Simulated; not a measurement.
**Ta2NF2 monolayer: phonon inputs changed**

Wanted: the effect of changed and faulty phonon settings on Ta2NF2 monolayer.

Main program and level: unnamed code; DFT PBE, scalar-relativistic, plane waves, PAW.

Most raw output is cut from this account.

**1. The structure**

The cell holds 5 atoms: 1 N, 2 Ta and 2 F. Its edges and angles: a = 3.303 Å, b = 3.303 Å, c = 33.200 Å, α = 90.0°, β = 90.0°, γ = 120.0°. Vacuum lies along c.

**2. Linear response at the zone centre**

The cell comes from relaxations at this level that are not shown. The zone centre comes first: it holds the modes that light can see, as far as symmetry allows. No field response is asked, since the mesh shows no gap.

Input file input.yaml:

```yaml
crystal:
  lattice:
    - [3.302644516, 0.0, 0.0]
    - [-1.651322258, 2.8601740505, 0.0]
    - [0.0, 0.0, 33.2]
  atoms:
    - { symbol: "N", position: [0.0, 0.0, 0.3012048193] }
    - { symbol: Ta, position: [0.3333333333, 0.6666666667, 0.3310637257] }
    - { symbol: Ta, position: [0.6666666667, 0.3333333333, 0.2713459129] }
    - { symbol: F, position: [0.6666666667, 0.3333333333, 0.3712001814] }
    - { symbol: F, position: [0.3333333333, 0.6666666667, 0.2312094572] }
  periodic: [true, true, false]
kpoints:
  mp_grid: { grid: [12, 12, 1] }
hamiltonian:
  xc: pbe
scf:
  occupations: { method: methfessel_paxton, width: 0.15 }
output:
  eigenvalues: true
phonons:
  method: dfpt
```

On the command line:

```console
$ dft run input.yaml --threads 8 --pin off --max-ram 14336MiB --backend cpu --events-out ev --progress --plain --runs-dir out
```

The job ended after 76 s (8 threads of Arm Neoverse V2, shared host; peak memory 1.7 GiB; 8.6 min of CPU time).

This step gave:

```yaml
gap_on_the_k_mesh: 0 eV
sum_rule_residual_before_enforcement: 2.48e-5 eV/Å²
point_group: -3m
area_per_atom: 1.889 Å²
highest_optical_mode_at_the_zone_centre_no_lo_to_term: 608.7 cm⁻¹
lowest_optical_zone_centre_mode: 107.8 cm⁻¹
```

Patterns of degenerate modes are one choice out of their space. Modes at Γ, with each element's share of the kinetic energy:

```csv
mode,frequency (cm⁻¹),symmetry,N %,Ta %,F %
1,0.0,acoustic,3,87,9
2,0.0,acoustic,3,87,9
3,0.0,acoustic,3,87,9
4,107.8,Eg,0,73,27
5,107.8,Eg,0,73,27
6,179.2,Eu,0,9,91
7,179.2,Eu,0,9,91
8,193.2,Eg,0,27,73
9,193.2,Eg,0,27,73
10,229.6,A1g,0,80,20
11,343.4,A2u,9,12,79
12,360.8,A1g,0,20,80
13,425.7,A2u,88,1,12
14,608.7,Eu,96,4,0
15,608.7,Eu,96,4,0
```

Displacements in mode 5 (107.8 cm⁻¹), the largest set to 1:
```
N1   0.00  0.00  0.00
Ta2  0.54  0.03  0.00
Ta3 -0.54 -0.03  0.00
F4   1.00  0.05  0.00
F5  -1.00 -0.05  0.00
```

Displacements in mode 7 (179.2 cm⁻¹), the largest set to 1:
```
N1  -0.07  0.00  0.00
Ta2 -0.10  0.00  0.00
Ta3 -0.10  0.00  0.00
F4   1.00 -0.01  0.00
F5   1.00 -0.01  0.00
```

Before it was imposed, the acoustic sum rule was missed by 2.5e-5 eV/Å². Small misses are needed for a sound result but don't prove that mesh and cutoff are converged. The lowest optical mode is real, 108 cm⁻¹.

**3. Response at finite wavevector**

Stability and thermal properties need the whole zone. Linear response on a 6×6×1 q mesh gives force constants as far as a supercell of that size would.

Changes to input.yaml since step 2:

```diff
@@ -22 +22,10 @@
   method: dfpt
+  qmesh: [6, 6, 1]
+  temperatures: { t_max: 1000, t_step: 50 }
+  qpath:
+    path:
+      - [0.0, 0.0, 0.0]
+      - [0.5, 0.0, 0.0]
+      - [0.33333333, 0.33333333, 0.0]
+      - [0.0, 0.0, 0.0]
+    npoints: 10
```

Run time: 15 min. Hardware: 8 threads; peak memory 3 GiB.

This step gave:

```yaml
sum_rule_residual_before_enforcement: 1.56e-5 eV/Å²
lowest_frequency_on_the_path: -124.1 cm⁻¹
highest_frequency_on_the_path_or_at_a_solved_wavevector: 611.7 cm⁻¹
lowest_mode_on_the_q_mesh_acoustic_modes_at_gamma_apart: -124.1 cm⁻¹
```

Frequencies (cm⁻¹) solved at each irreducible wavevector; negative means imaginary. Frequencies by wavevector, by row:

| q in reciprocal lattice units | star | mode 1 | mode 2 | mode 3 | mode 4 | mode 13 | mode 14 | mode 15 |
| --- | --- | --- | --- | --- | --- | --- | --- | --- |
| 0 0 0 | 1 | 0 | 0 | 0 | 107.8 | 425.7 | 608.7 | 608.7 |
| 0 0.1667 0 | 6 | -65.4 | -21.6 | 34.3 | 91.6 | 400 | 594.9 | 604.5 |
| 0 0.3333 0 | 6 | -73.4 | -17.1 | 96.3 | 102.9 | 398.9 | 602 | 611.6 |
| 0 -0.5 0 | 3 | -124.1 | -33.6 | 100.2 | 123.9 | 401.9 | 585.2 | 602 |
| 0.1667 0.1667 0 | 6 | -74.6 | -38.2 | 78.7 | 89.8 | 389.8 | 604.5 | 605.4 |
| 0.1667 0.3333 0 | 12 | -100.9 | -84.3 | 63.4 | 120 | 396.4 | 593 | 605.2 |
| 0.3333 0.3333 0 | 2 | -103.1 | -82.2 | -82.2 | 140.9 | 394 | 604.4 | 604.4 |

Symmetry leaves 7 wavevectors to solve. The lowest mode among them, the acoustic zeros apart, lies at q = (0, -0.5, 0) and is imaginary, 124.1i cm⁻¹, so the energy falls along it.

**4. Test: three SCF iterations**

The change under test: three SCF iterations. The ground state may not be reached. Against the base run the input also has no q mesh.

Changes to input.yaml since step 3:

```diff
@@ -18,2 +18,3 @@
   occupations: { method: methfessel_paxton, width: 0.15 }
+  max_iter: 3
 output:
@@ -22,10 +23 @@
   method: dfpt
-  qmesh: [6, 6, 1]
-  temperatures: { t_max: 1000, t_step: 50 }
-  qpath:
-    path:
-      - [0.0, 0.0, 0.0]
-      - [0.5, 0.0, 0.0]
-      - [0.33333333, 0.33333333, 0.0]
-      - [0.0, 0.0, 0.0]
-    npoints: 10
```

The job ended after 2.8 s (8 threads; peak memory 0.88 GiB).

The run stopped without converging, so none of its numbers is a property of the system.

The fault put into the input: too few SCF iterations.

**5. Test: a typed displacement of 0.03 Å**

The change under test: a typed displacement of 0.03 Å. A short step drowns in force noise and a long one picks up anharmonic terms. Against the base run the input also has finite displacements, to which this key belongs, in place of linear response, in the unit cell.

Changes to input.yaml since step 4:

```diff
@@ -18,3 +18,2 @@
   occupations: { method: methfessel_paxton, width: 0.15 }
-  max_iter: 3
 output:
@@ -22,2 +21,4 @@
 phonons:
-  method: dfpt
+  method: fd
+  supercell: [1, 1, 1]
+  amplitude: 0.03
```

Run time: 27 s. Hardware: 8 threads; peak memory 0.9 GiB.

Numbers from this step:

```yaml
sum_rule_residual_before_enforcement: 0.01376 eV/Å²
highest_optical_mode_at_the_zone_centre_no_lo_to_term: 608.8 cm⁻¹
lowest_optical_zone_centre_mode: 106.9 cm⁻¹
```

Patterns of degenerate modes are one choice out of their space. Modes at Γ, with each element's share of the kinetic energy:

```
mode  frequency (cm⁻¹)  symmetry  N %  Ta %  F %
   1               0.0  acoustic    3    87    9
   2               0.0  acoustic    3    87    9
   3               0.0  acoustic    3    87    9
   4             106.9        Eg    0    74   26
   5             106.9        Eg    0    74   26
   6             179.8        Eu    0     9   91
   7             179.8        Eu    0     9   91
   8             193.6        Eg    0    26   74
   9             193.6        Eg    0    26   74
  10             228.6       A1g    0    81   19
  11             343.5       A2u    9    12   79
  12             360.6       A1g    0    19   81
  13             425.5       A2u   88     1   12
  14             608.8        Eu   96     4    0
  15             608.8        Eu   96     4    0
```

With finite displacements and a typed displacement of 0.03 Å in place of linear response, the modes at Γ move by up to 1.1 cm⁻¹.

**6. Test: response accuracy low**

The change under test: response accuracy low. The key sets when the response loops end. Against the base run the input also has a 2×2×1 q mesh.

Changes to input.yaml since step 5:

```diff
@@ -21,4 +21,12 @@
 phonons:
-  method: fd
-  supercell: [1, 1, 1]
-  amplitude: 0.03
+  method: dfpt
+  qmesh: [2, 2, 1]
+  temperatures: { t_max: 1000, t_step: 50 }
+  qpath:
+    path:
+      - [0.0, 0.0, 0.0]
+      - [0.5, 0.0, 0.0]
+      - [0.33333333, 0.33333333, 0.0]
+      - [0.0, 0.0, 0.0]
+    npoints: 10
+  response_accuracy: low
```

It took 2 min on 8 threads; peak memory 1.7 GiB; 14 min of CPU time.

This step gave:

```yaml
sum_rule_residual_before_enforcement: 5.88e-5 eV/Å²
highest_frequency_on_the_path_or_at_a_solved_wavevector: 608.7 cm⁻¹
highest_optical_mode_at_the_zone_centre_no_lo_to_term: 608.7 cm⁻¹
lowest_optical_zone_centre_mode: 107.8 cm⁻¹
```

Frequencies (cm⁻¹) solved at each irreducible wavevector; negative means imaginary. Frequencies by wavevector, by row:

```csv
q in reciprocal lattice units,star,mode 1,mode 2,mode 3,mode 4,mode 13,mode 14,mode 15
0 0 0,1,0,0,0,107.8,425.7,608.7,608.7
0 -0.5 0,3,-124.1,-33.6,100.2,123.9,401.9,585.2,602
```

Patterns of degenerate modes are one choice out of their space. Modes at Γ, with each element's share of the kinetic energy:

(Unchanged from step 2.)

With response accuracy low the modes at Γ move by less than 0.1 cm⁻¹.

**7. Outcome**

| Item | Value |
| --- | --- |
| highest optical mode at the zone centre (no LO-TO term), base | 609 cm⁻¹ |
| lowest optical zone-centre mode, base | 108 cm⁻¹ |
| highest optical mode at the zone centre (no LO-TO term), a typed displacement of 0.03 Å | 609 cm⁻¹ |
| lowest optical zone-centre mode, a typed displacement of 0.03 Å | 107 cm⁻¹ |
| highest optical mode at the zone centre (no LO-TO term), response accuracy low | 609 cm⁻¹ |
| lowest optical zone-centre mode, response accuracy low | 108 cm⁻¹ |

Of the tests that ran, the largest move (1.1 cm⁻¹) comes with a typed displacement of 0.03 Å. With three SCF iterations the run did not converge: too few SCF iterations. With finite displacements and a typed displacement of 0.03 Å in place of linear response, the modes at Γ move by up to 1.1 cm⁻¹. With response accuracy low the modes at Γ move by less than 0.1 cm⁻¹. The base run itself has imaginary modes: it ran to its end, but the structure is not a minimum. With no gap, or one that is small against the smearing, the frequencies hang on the k mesh and the smearing, most of all near Kohn anomalies. The phonon runs are without spin polarisation, although the cell has an odd electron count. In a sheet or slab the interpolated bending branch near Γ is rough, since the rotational sum rule isn't imposed. Spin-orbit coupling is left out, which can matter for the heavy elements here. A phonon run warned that its eigensolver left some bands unconverged in a pass. The starting cell was built on a prototype and not taken from a measurement. These are harmonic frequencies at zero temperature: anharmonic shifts, linewidths and thermal expansion are left out.

[Logs are printed without paths, hosts, clocks, repeated set-up lines and the standing remarks that a program may print on its own settings, such as how far it seeks lower states.]

[Hosts, paths, dates, database ids (printed as entryN), source tags and the programs' standing remarks are cut or masked in the printed files.]
